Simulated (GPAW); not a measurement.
# As K ELNES/XANES of As (Pm-3m) from DFT, part 2 of 3

What does one-electron theory with a core hole give for the As K edge of As (Pm-3m)?

GPAW 26.7.0; X-ray absorption from dipole matrix elements to empty bands, plane-wave PAW LDA.

So far. Step 2 (Ground state of the crystal): The mesh shows no gap, so the system is treated as a metal and the core electron is put at the Fermi level (neutral cell). Step 3 (Spectrum without a core hole, As atom 1): Main maxima below 27 eV (height): 4.8 eV (2.00), 12.6 eV (0.76) and 20.0 eV (0.81). A K edge sees empty p states on the absorber.

This is not the structure that As takes at ambient pressure and room temperature (space group No. 166); it is a model or a phase of other conditions.

### Step 5. Spectrum with XCH, As atom 1

The holes are 6.6 Å apart. In GPAW the data set carries the hole's charge, so charge=0 means a charged cell and charge=-1 a neutral one. The excited electron is kept in the cell, where it fills the lowest empty states and screens the hole. After the field has converged, empty bands are computed with the density fixed and the dipole matrix elements are summed.

File xas.py:

```python
import numpy as np
from ase import Atoms
from ase.parallel import parprint, paropen
from gpaw import GPAW, PW, FermiDirac, Mixer, MixerDif, setup_paths
from gpaw.test import gen
setup_paths.insert(0, '.')
gen('As', name='fch1s', xcname='LDA', corehole=(1, 0, 1), write_xml=True)
from gpaw.mpi import world
world.barrier()

atoms = Atoms('As12',
    cell=[[2.70368174, -5.40736349, 2.70368174],
     [-2.70368174, -2.70368174, -5.40736349],
     [5.40736349, -2.70368174, -2.70368174]],
    scaled_positions=[[0.875, 0.625, 0.125],
     [0.04166667, 0.125, 0.29166667],
     [0.20833333, 0.625, 0.45833333],
     [0.45833333, 0.375, 0.20833333],
     [0.625, 0.875, 0.375],
     [0.95833333, 0.875, 0.70833333],
     [0.375, 0.125, 0.625],
     [0.54166667, 0.625, 0.79166667],
     [0.79166667, 0.375, 0.54166667],
     [0.125, 0.375, 0.875],
     [0.29166667, 0.875, 0.04166667],
     [0.70833333, 0.125, 0.95833333]],
    pbc=True)
atoms.calc = calc = GPAW(legacy_gpaw=True, mode=PW(430), xc='LDA', setups={0: 'fch1s'},
    kpts={'size': (5, 4, 5), 'gamma': True}, occupations=FermiDirac(0.1),
    charge=-1, mixer=Mixer(0.1, 5, 50), maxiter=150,
    convergence={'density': 0.0001}, txt='scf.txt')
energy = atoms.get_potential_energy() + calc.get_reference_energy()
ef = calc.get_fermi_level()
out = dict(energy=energy, fermi=ef, forces=atoms.get_forces().tolist())
parprint(f'all-electron energy {energy:.4f} eV, Fermi level {ef:.4f} eV')
ev = np.array([[calc.get_eigenvalues(k, s) for k in range(len(calc.get_ibz_k_points()))] for s in range(calc.get_number_of_spins())])
out['homo'], out['lumo'], out['counts'] = ev[ev < ef].max(), ev[ev > ef].min(), sorted(set((ev < ef).sum((0, 2)).tolist()))
out['filled'] = (ev[:, 0] < ef).sum(1).tolist()

from ase.units import Ha
from gpaw.xas import dipole_matrix_elements
nb = int(calc.get_number_of_electrons() / 2) + 144
top, nb = nb, nb + 8 + nb // 12
nscf = calc.fixed_density(kpts={'size': (5, 4, 5), 'gamma': True}, nbands=nb,
    convergence={'bands': top, 'eigenstates': 1e-5}, maxiter=60, txt='nscf.txt')
cell = atoms.cell.array
ops = [cell.T @ U.T @ np.linalg.inv(cell.T) for U in nscf.wfs.kd.symmetry.op_scc]
E = np.arange(-6, 34, 0.1)
fwhm = np.interp(E, [4, 25], [2.14, 3.5])
Y, X, zero, highest = 0, 0, 1e9, 1e9
for spin in range(nscf.get_number_of_spins()):
    wfs = nscf.wfs
    A = dipole_matrix_elements(wfs.setups[0])
    eps = np.zeros((wfs.kd.nibzkpts, nb))
    d = np.zeros((3, A.shape[1], wfs.kd.nibzkpts, nb), complex)
    for kpt in wfs.kpt_u:
        if kpt.s == spin and 0 in kpt.P_ani:
            eps[kpt.k] = kpt.eps_n * Ha
            d[:, :, kpt.k] = (kpt.weight * wfs.nspins / 2) ** 0.5 * np.inner(A, kpt.P_ani[0])
    world.sum(eps)
    world.sum(d)
    T = np.einsum('amkn,bmkn->abkn', d, d.conj()).real
    T = sum(np.einsum('ai,ijkn,bj->abkn', R, T, R) for R in ops) / len(ops)
    empty = eps > ef
    zero, highest = min(zero, eps[empty].min()), min(highest, eps[:, top - 1].min())
    lines = [(eps, T, empty)] if spin == 0 else lines + [(eps, T, empty)]
for eps, T, empty in lines:
    f = np.einsum('aakn->akn', T).reshape(3, -1)
    x = eps.ravel() - zero
    w = np.interp(x, E, fwhm) / 2.35482
    g = np.exp(-0.5 * ((E[:, None] - x) / w) ** 2) / (w * (2 * np.pi) ** 0.5)
    Y = Y + (f * empty.ravel()) @ g.T
    X = X + (f * ~empty.ravel()) @ g.T
out.update(E=E.round(2).tolist(), xas=Y.tolist(), xes=X.tolist(), zero=zero, valid=highest - zero, nk=len(eps), nb=nb)
for i in range(0, len(E), 10):
    parprint(f'{E[i]:7.2f}', *(f'{v:10.3e}' for v in Y[:, i]))
import json
with paropen('out.json', 'w') as f:
    json.dump(out, f)
```

Started as:

```console
$ OMP_NUM_THREADS=1 mpirun -n 4 gpaw python xas.py
```

Numbers of over 12 decimals in the logs are rounded to 6 here.

Output:

```text
Input parameters:
  charge: -1
  convergence: {density: 0.0001}
  kpts: {gamma: True,
         size: (5, 4, 5)}
  maxiter: 150
  mixer: {backend: pulay,
          beta: 0.1,
          method: separate,
          nmaxold: 5,
          weight: 50}
  mode: {ecut: 430.0,
         name: pw}
  occupations: {fixmagmom: False,
                name: fermi-dirac,
                width: 0.1}
  setups: {0: fch1s}

Initialize ...

[... PAW data sets ...]

Reference energy: -725148.667153  # eV

Spin-paired calculation

[... convergence settings ...]
Symmetries present (total): 2
  [... symmetry matrices ...]

100 k-points: 5 x 4 x 5 Monkhorst-Pack grid + [0.000000,1/8,0.000000]
33 k-points in the irreducible part of the Brillouin zone
       k-points in crystal coordinates                weights
   0:     0.00000000    0.00000000    0.00000000          1/100
   1:     0.00000000    0.25000000    0.00000000          2/100
   2:     0.00000000    0.50000000    0.00000000          1/100
   3:     0.20000000   -0.25000000   -0.20000000          2/100
   4:     0.20000000   -0.25000000    0.00000000          4/100
   5:     0.20000000    0.00000000   -0.20000000          2/100
   6:     0.20000000    0.00000000    0.00000000          4/100
   7:     0.20000000    0.00000000    0.20000000          2/100
   8:     0.20000000    0.25000000   -0.20000000          2/100
   9:     0.20000000    0.25000000    0.00000000          4/100
          ...
  32:     0.40000000    0.50000000    0.40000000          2/100

Wave functions: Plane wave expansion
  Cutoff energy: 430.000 eV
  Number of coefficients (min, max): 4785, 4817
  Pulay-stress correction: 0.000000 eV/Ang^3 (de/decut=0.000000)
  Using FFTW library
  Wavefunction extrapolation:
    Improved wavefunction reuse through dual PAW basis

Occupation numbers: Fermi-Dirac:
  width: 0.1000  # eV

Eigensolver
   Davidson(niter=2)

Densities:
  Coarse grid: 32*32*32 grid
  Fine grid: 64*64*64 grid
  Total Charge: 0.000000

Density mixing:
  Method: separate
  Backend: pulay
  Linear mixing parameter: 0.1
  old densities: 5
  Width of damping distribution: 1.1
  Damping of long wavelength oscillations: 50

[... Hamiltonian set-up ...]
Number of atoms: 12
Number of atomic orbitals: 48
Number of bands in calculation: 41
Number of valence electrons: 61
Bands to converge: occupied

... initialized

Initializing position-dependent things.

Density initialized from atomic densities
Creating initial wave functions:
  41 bands from LCAO basis set

                  As
                 As     As

               As     As     As
          As     As     As

               As     As
                     As

Atomic positions and initial magnetic moments

Positions:
   0 As     1.351841   -6.759204   -1.351841    ( 0.0000,  0.0000,  0.0000)
   1 As     1.351841   -1.351841   -1.351841    ( 0.0000,  0.0000,  0.0000)
   2 As     1.351841   -4.055523   -4.055523    ( 0.0000,  0.0000,  0.0000)
   3 As     1.351841   -4.055523   -1.351841    ( 0.0000,  0.0000,  0.0000)
   4 As     1.351841   -6.759204   -4.055523    ( 0.0000,  0.0000,  0.0000)
   5 As     4.055523   -9.462886   -4.055523    ( 0.0000,  0.0000,  0.0000)
   6 As     4.055523   -4.055523   -1.351841    ( 0.0000,  0.0000,  0.0000)
   7 As     4.055523   -6.759204   -4.055523    ( 0.0000,  0.0000,  0.0000)
   8 As     4.055523   -6.759204   -1.351841    ( 0.0000,  0.0000,  0.0000)
   9 As     4.055523   -4.055523   -4.055523    ( 0.0000,  0.0000,  0.0000)
  10 As    -1.351841   -4.055523   -4.055523    ( 0.0000,  0.0000,  0.0000)
  11 As     6.759204   -6.759204   -1.351841    ( 0.0000,  0.0000,  0.0000)

Unit cell:
           periodic     x           y           z      points  spacing
  1. axis:    yes    2.703682   -5.407363    2.703682    32     0.1714
  2. axis:    yes   -2.703682   -2.703682   -5.407363    32     0.1951
  3. axis:    yes    5.407363   -2.703682   -2.703682    32     0.1714

  Lengths:   6.622641   6.622641   6.622641
  Angles:   80.405932  60.000000  99.594068

Effective grid spacing dv^(1/3) = 0.1934

iter:   1   -77.497544
iter:   2   -75.027799   -1.97  -1.00
iter:   3   -73.702549   -1.66  -1.14
iter:   4   -73.707507   -2.96  -1.39
iter:   5   -73.620685   -2.79  -1.50
iter:   6   -73.659440   -2.76  -1.96
iter:   7   -73.599859   -2.95  -1.95
iter:   8   -73.598032   -4.26  -2.41
iter:   9   -73.597222c  -5.13  -2.74
iter:  10   -73.597085c  -5.72  -2.98
iter:  11   -73.597088c  -6.36  -3.34
iter:  12   -73.597067c  -7.01  -3.54
iter:  13   -73.597057c  -7.50c -3.73
iter:  14   -73.597055c  -7.82c -3.93
iter:  15   -73.597057c  -7.74c -4.04c

Converged after 15 iterations.

Dipole moment: (-0.187152, -0.187152, 0.248959) |e|*Ang

Energy contributions relative to reference atoms: (reference = -725148.667153)

Kinetic:       +113.357957
Potential:     -109.887821
External:        +0.000000
XC:             -76.831085
Entropy (-ST):   -0.190170
Local:           -0.141024
SIC:             +0.000000
--------------------------
Free energy:    -73.692142
Extrapolated:   -73.597057

Showing only first 2 kpts
 Kpt  Band  Eigenvalues  Occupancy
  0    28      6.62501    1.99916
  0    29      7.01112    1.96064
  0    30      7.24139    1.66555
  0    31      7.44751    0.77600

  1    28      6.57975    1.99946
  1    29      6.94544    1.97939
  1    30      7.50314    0.53315
[...]
Fermi level: 7.40194

No gap
No difference between direct/indirect transitions

Forces in eV/Ang:
  0 As    0.00000    0.00000    0.00000
  1 As    0.13003   -0.13003    0.00000
  2 As   -0.00262    0.00262    0.00000
  3 As    0.01724    0.43634   -0.00002
  4 As    0.04912    0.04912   -0.38839
  5 As   -0.43634   -0.01724    0.00002
  6 As   -0.00000   -0.00000   -0.00000
  7 As    0.00262   -0.00262    0.00000
  8 As    0.43634    0.01724   -0.00002
  9 As   -0.04912   -0.04912    0.38839
 10 As   -0.01724   -0.43634    0.00002
 11 As   -0.13003    0.13003    0.00000
Scalar-relativistic atomic LDA calculation for As (Arsenic, Z=33)
Core hole in 1s state (1s occupation: 1.0)
600 radial gridpoints.
|------------------------------------------------|
|------------------------------------------------|
[... the atom generator's iteration count ...]

Energy contributions:
-------------------------
Kinetic:    +1848.221203
XC:           -71.222916
Potential:  -3597.180510
-------------------------
Total:      -1820.182222

state      eigenvalue         ekin         rmax
-----------------------------------------------
1s^1.0 :  -444.459913   558.285946        0.030
2s^2.0 :   -58.180552   111.436223        0.167
2p^6.0 :   -52.176827   110.075392        0.132
3s^2.0 :    -8.028461    26.279806        0.509
3p^6.0 :    -5.986494    24.168502        0.501
3d^10.0:    -2.371475    19.328099        0.450
4s^2.0 :    -0.979366     3.858684        1.503
4p^3.0 :    -0.574271     2.680492        1.743
-----------------------------------------------
(units: Bohr and Hartree)

Generating PAW setup
Kinetic energy of the core from tauc = 1852.031774
Cutoffs:
rc(s)=2.000
rc(p)=2.000
rc(d)=2.000
rc(vbar)=1.800
rc(comp)=2.000
rc(nct)=2.000

Kinetic energy of the core states: 1832.462358
Charge: 1.0
Core electrons: 27.0
Valence electrons: 5.0
Pseudo-core charge: 0.757500
Shape function alpha=2.500
Pseudo-electron charge 6.380557
state    eigenvalue         norm
--------------------------------
4s(2) :    -0.979366     1.263349
*s    :     0.020634
4p(3) :    -0.574271     1.032119
*p    :     0.425729
*d    :     0.000000
--------------------------------

Diagonalizing with gridspacing h=0.050

state   all-electron     PAW
-------------------------------
4s:      -0.979366    -0.979786
4p:      -0.574271    -0.574667
*d:                   -0.129500
*f:                   -0.019130
-------------------------------
all-electron energy -725222.2642 eV, Fermi level 7.4019 eV
[...]
31.00  1.040e-07  1.040e-07  1.059e-07
  32.00  1.065e-07  1.065e-07  1.080e-07
  33.00  1.088e-07  1.088e-07  1.089e-07
```

Wall time 3.2 min (4 MPI ranks of Arm Neoverse V2, shared host); peak memory 0.51 GiB.

The As K spectrum, As atom 1, excited-electron core hole (neutral cell) (energy from the lowest empty level; intensity scaled to a mean of 1 over the first 20 eV):

```
E (eV)  intensity
  -2.0       0.02
  -1.5       0.08
  -1.0       0.22
  -0.5       0.48
   0.0       0.81
   0.5       1.17
   1.0       1.48
   1.5       1.69
   2.0       1.81
   2.5       1.87
   3.0       1.90
   3.5       1.92
   4.0       1.91
   4.5       1.83
   5.0       1.69
   5.5       1.51
   6.0       1.29
   6.5       1.07
   7.0       0.85
   7.5       0.66
   8.0       0.51
   8.5       0.41
   9.0       0.37
   9.5       0.38
  10.0       0.42
  10.5       0.49
  11.0       0.58
  11.5       0.66
  12.0       0.72
  12.5       0.75
  13.0       0.76
  13.5       0.74
  14.0       0.73
  14.5       0.73
  15.0       0.74
  15.5       0.76
  16.0       0.78
  16.5       0.80
  17.0       0.82
  17.5       0.84
  18.0       0.85
  18.5       0.86
  19.0       0.86
  19.5       0.86
  20.0       0.86
  20.5       0.86
  21.0       0.85
  21.5       0.85
  22.0       0.83
  22.5       0.82
  23.0       0.81
  23.5       0.80
  24.0       0.79
  24.5       0.79
  25.0       0.79
  25.5       0.79
  26.0       0.79
  26.5       0.80
  27.0       0.80
  27.5       0.81
  28.0       0.82
  28.5       0.83
  29.0       0.85
  29.5       0.87
  30.0       0.88
  30.5       0.90
```

Main maxima below 30 eV (height): 3.6 eV (1.92) and 19.0 eV (0.86). 

### Step 6. Supercell without a hole, the energy reference

The cell and mesh change for the next run, so it gets a reference energy of its own.

File scf.py:

```python
import numpy as np
from ase import Atoms
from ase.parallel import parprint, paropen
from gpaw import GPAW, PW, FermiDirac, Mixer, MixerDif, setup_paths
from gpaw.test import gen
setup_paths.insert(0, '.')
gen('As', name='nch1s', xcname='LDA', corehole=(1, 0, 0), write_xml=True)
from gpaw.mpi import world
world.barrier()

atoms = Atoms('As6',
    cell=[[-2.70368174, 2.70368174, 2.70368174],
     [-2.70368174, -2.70368174, -2.70368174],
     [0, -2.70368174, 5.40736349]],
    scaled_positions=[[0, 0.5, 0],
     [0.5, 0, 0],
     [0.16666667, 0.33333333, 0.33333333],
     [0.66666667, 0.83333333, 0.33333333],
     [0.33333333, 0.16666667, 0.66666667],
     [0.83333333, 0.66666667, 0.66666667]],
    pbc=True)
atoms.calc = calc = GPAW(legacy_gpaw=True, mode=PW(430), xc='LDA', setups={0: 'nch1s'},
    kpts={'size': (6, 6, 5), 'gamma': True}, occupations=FermiDirac(0.1),
    charge=0, mixer=Mixer(0.1, 5, 50), maxiter=150,
    convergence={'density': 0.0001}, txt='scf.txt')
energy = atoms.get_potential_energy() + calc.get_reference_energy()
ef = calc.get_fermi_level()
out = dict(energy=energy, fermi=ef, forces=atoms.get_forces().tolist())
parprint(f'all-electron energy {energy:.4f} eV, Fermi level {ef:.4f} eV')
ev = np.array([[calc.get_eigenvalues(k, s) for k in range(len(calc.get_ibz_k_points()))] for s in range(calc.get_number_of_spins())])
out['homo'], out['lumo'], out['counts'] = ev[ev < ef].max(), ev[ev > ef].min(), sorted(set((ev < ef).sum((0, 2)).tolist()))
out['filled'] = (ev[:, 0] < ef).sum(1).tolist()
import json
with paropen('out.json', 'w') as f:
    json.dump(out, f)
```

Started as:

```console
$ OMP_NUM_THREADS=1 mpirun -n 4 gpaw python scf.py
```

Output:

```text
Input parameters:
  convergence: {density: 0.0001}
  kpts: {gamma: True,
         size: (6, 6, 5)}
  maxiter: 150
  mixer: {backend: pulay,
          beta: 0.1,
          method: separate,
          nmaxold: 5,
          weight: 50}
  mode: {ecut: 430.0,
         name: pw}
  occupations: {fixmagmom: False,
                name: fermi-dirac,
                width: 0.1}
  setups: {0: nch1s}

Initialize ...

[...]
4s(2) :    -0.539904     1.201804
*s    :     0.460096
4p(3) :    -0.196323     1.023247
*p    :     0.803677
*d    :     0.000000
--------------------------------

Diagonalizing with gridspacing h=0.050

state   all-electron     PAW
-------------------------------
4s:      -0.539904    -0.540221
4p:      -0.196323    -0.196570
*d:                    0.036990
*f:                    0.071517
-------------------------------
all-electron energy -368551.3370 eV, Fermi level 7.3390 eV
[key lines of the parts left out:]
Converged after 8 iterations.
Dipole moment: (0.000000, 0.000000, 0.000000) |e|*Ang
Free energy:    -31.926149
Fermi level: 7.33901
```

Run time: 13 s. Hardware: 4 MPI ranks; peak memory 0.21 GiB; 51 s of CPU time.

Reference energy: -368551.337 eV with the cores included.

### Step 7. Spectrum with XCH, As atom 1

A smaller cell brings the holes closer; here they are 4.7 Å apart.

Changed against the first core-hole run: supercell atoms from 12 to 6; the field's mesh follows (5×4×5 to 6×6×5).

Edit xas.py of step 5 so:

```diff
@@ -10,21 +10,15 @@
 
-atoms = Atoms('As12',
-    cell=[[2.70368174, -5.40736349, 2.70368174],
-     [-2.70368174, -2.70368174, -5.40736349],
-     [5.40736349, -2.70368174, -2.70368174]],
-    scaled_positions=[[0.875, 0.625, 0.125],
-     [0.04166667, 0.125, 0.29166667],
-     [0.20833333, 0.625, 0.45833333],
-     [0.45833333, 0.375, 0.20833333],
-     [0.625, 0.875, 0.375],
-     [0.95833333, 0.875, 0.70833333],
-     [0.375, 0.125, 0.625],
-     [0.54166667, 0.625, 0.79166667],
-     [0.79166667, 0.375, 0.54166667],
-     [0.125, 0.375, 0.875],
-     [0.29166667, 0.875, 0.04166667],
-     [0.70833333, 0.125, 0.95833333]],
+atoms = Atoms('As6',
+    cell=[[-2.70368174, 2.70368174, 2.70368174],
+     [-2.70368174, -2.70368174, -2.70368174],
+     [0, -2.70368174, 5.40736349]],
+    scaled_positions=[[0, 0.5, 0],
+     [0.5, 0, 0],
+     [0.16666667, 0.33333333, 0.33333333],
+     [0.66666667, 0.83333333, 0.33333333],
+     [0.33333333, 0.16666667, 0.66666667],
+     [0.83333333, 0.66666667, 0.66666667]],
     pbc=True)
 atoms.calc = calc = GPAW(legacy_gpaw=True, mode=PW(430), xc='LDA', setups={0: 'fch1s'},
-    kpts={'size': (5, 4, 5), 'gamma': True}, occupations=FermiDirac(0.1),
+    kpts={'size': (6, 6, 5), 'gamma': True}, occupations=FermiDirac(0.1),
     charge=-1, mixer=Mixer(0.1, 5, 50), maxiter=150,
@@ -41,5 +35,5 @@
 from gpaw.xas import dipole_matrix_elements
-nb = int(calc.get_number_of_electrons() / 2) + 144
+nb = int(calc.get_number_of_electrons() / 2) + 74
 top, nb = nb, nb + 8 + nb // 12
-nscf = calc.fixed_density(kpts={'size': (5, 4, 5), 'gamma': True}, nbands=nb,
+nscf = calc.fixed_density(kpts={'size': (6, 6, 5), 'gamma': True}, nbands=nb,
     convergence={'bands': top, 'eigenstates': 1e-5}, maxiter=60, txt='nscf.txt')
```

Started as:

```console
$ OMP_NUM_THREADS=1 mpirun -n 4 gpaw python xas.py
```

Output:

```text
Input parameters:
  charge: -1
  convergence: {density: 0.0001}
  kpts: {gamma: True,
         size: (6, 6, 5)}
  maxiter: 150
  mixer: {backend: pulay,
          beta: 0.1,
          method: separate,
          nmaxold: 5,
          weight: 50}
  mode: {ecut: 430.0,
         name: pw}
  occupations: {fixmagmom: False,
                name: fermi-dirac,
                width: 0.1}
  setups: {0: fch1s}

Initialize ...

[...]
*p    :     0.425729
*d    :     0.000000
--------------------------------

Diagonalizing with gridspacing h=0.050

state   all-electron     PAW
-------------------------------
4s:      -0.979366    -0.979786
4p:      -0.574271    -0.574667
*d:                   -0.129500
*f:                   -0.019130
-------------------------------
all-electron energy -356670.9616 eV, Fermi level 7.4397 eV
[...]
32.00  1.112e-07  1.078e-07  1.063e-07
  33.00  1.117e-07  1.084e-07  1.077e-07
[key lines of the parts left out:]
Converged after 17 iterations.
Dipole moment: (0.000000, -0.000000, 0.000000) |e|*Ang
Free energy:    -41.786656
Fermi level: 7.43972
```

The job ended after 1.7 min (4 MPI ranks; peak memory 0.39 GiB).

| E (eV) | first run | this run |
| --- | --- | --- |
| -2.0 | 0.02 | 0.03 |
| -1.0 | 0.22 | 0.24 |
| 0.0 | 0.81 | 0.82 |
| 1.0 | 1.48 | 1.36 |
| 2.0 | 1.81 | 1.71 |
| 3.0 | 1.90 | 2.03 |
| 4.0 | 1.91 | 2.11 |
| 5.0 | 1.69 | 1.74 |
| 6.0 | 1.29 | 1.21 |
| 7.0 | 0.85 | 0.77 |
| 8.0 | 0.51 | 0.45 |
| 9.0 | 0.37 | 0.36 |
| 10.0 | 0.42 | 0.45 |
| 11.0 | 0.58 | 0.62 |
| 12.0 | 0.72 | 0.75 |
| 13.0 | 0.76 | 0.77 |
| 14.0 | 0.73 | 0.74 |
| 15.0 | 0.74 | 0.74 |
| 16.0 | 0.78 | 0.77 |
| 17.0 | 0.82 | 0.81 |
| 18.0 | 0.85 | 0.84 |
| 19.0 | 0.86 | 0.86 |
| 20.0 | 0.86 | 0.87 |
| 21.0 | 0.85 | 0.86 |
| 22.0 | 0.83 | 0.83 |
| 23.0 | 0.81 | 0.80 |
| 24.0 | 0.79 | 0.79 |
| 25.0 | 0.79 | 0.78 |
| 26.0 | 0.79 | 0.79 |
| 27.0 | 0.80 | 0.81 |
| 28.0 | 0.82 | 0.83 |
| 29.0 | 0.85 | 0.86 |
| 30.0 | 0.88 | 0.89 |

The scaled spectrum changes by 6 % r.m.s. The highest intensity below 24 eV goes from 3.6 eV (1.92) to 3.8 eV (2.13).

The photon energy of the zero moves by +0.00 eV.

[end of part 2 of 3]

[Banner, clock and machine lines of the logs are left out without a mark of their own.]

[Logs are printed without paths, hosts, clocks, repeated set-up lines and the standing remarks that a program may print on its own settings, such as how far it seeks lower states.]

[Hosts, paths, dates, database ids (printed as entryN), source tags and the programs' standing remarks are cut or masked in the printed files.]

[Lists of maxima count a maximum above −3 eV only where it reaches 4 % of the highest in the window and stands out from its surroundings by 2 % of it (1.5 % where it reaches 55 %); shoulders and weaker maxima are passed over, and of the rest the first, up to two pre-edge ones and the few strongest are named.]
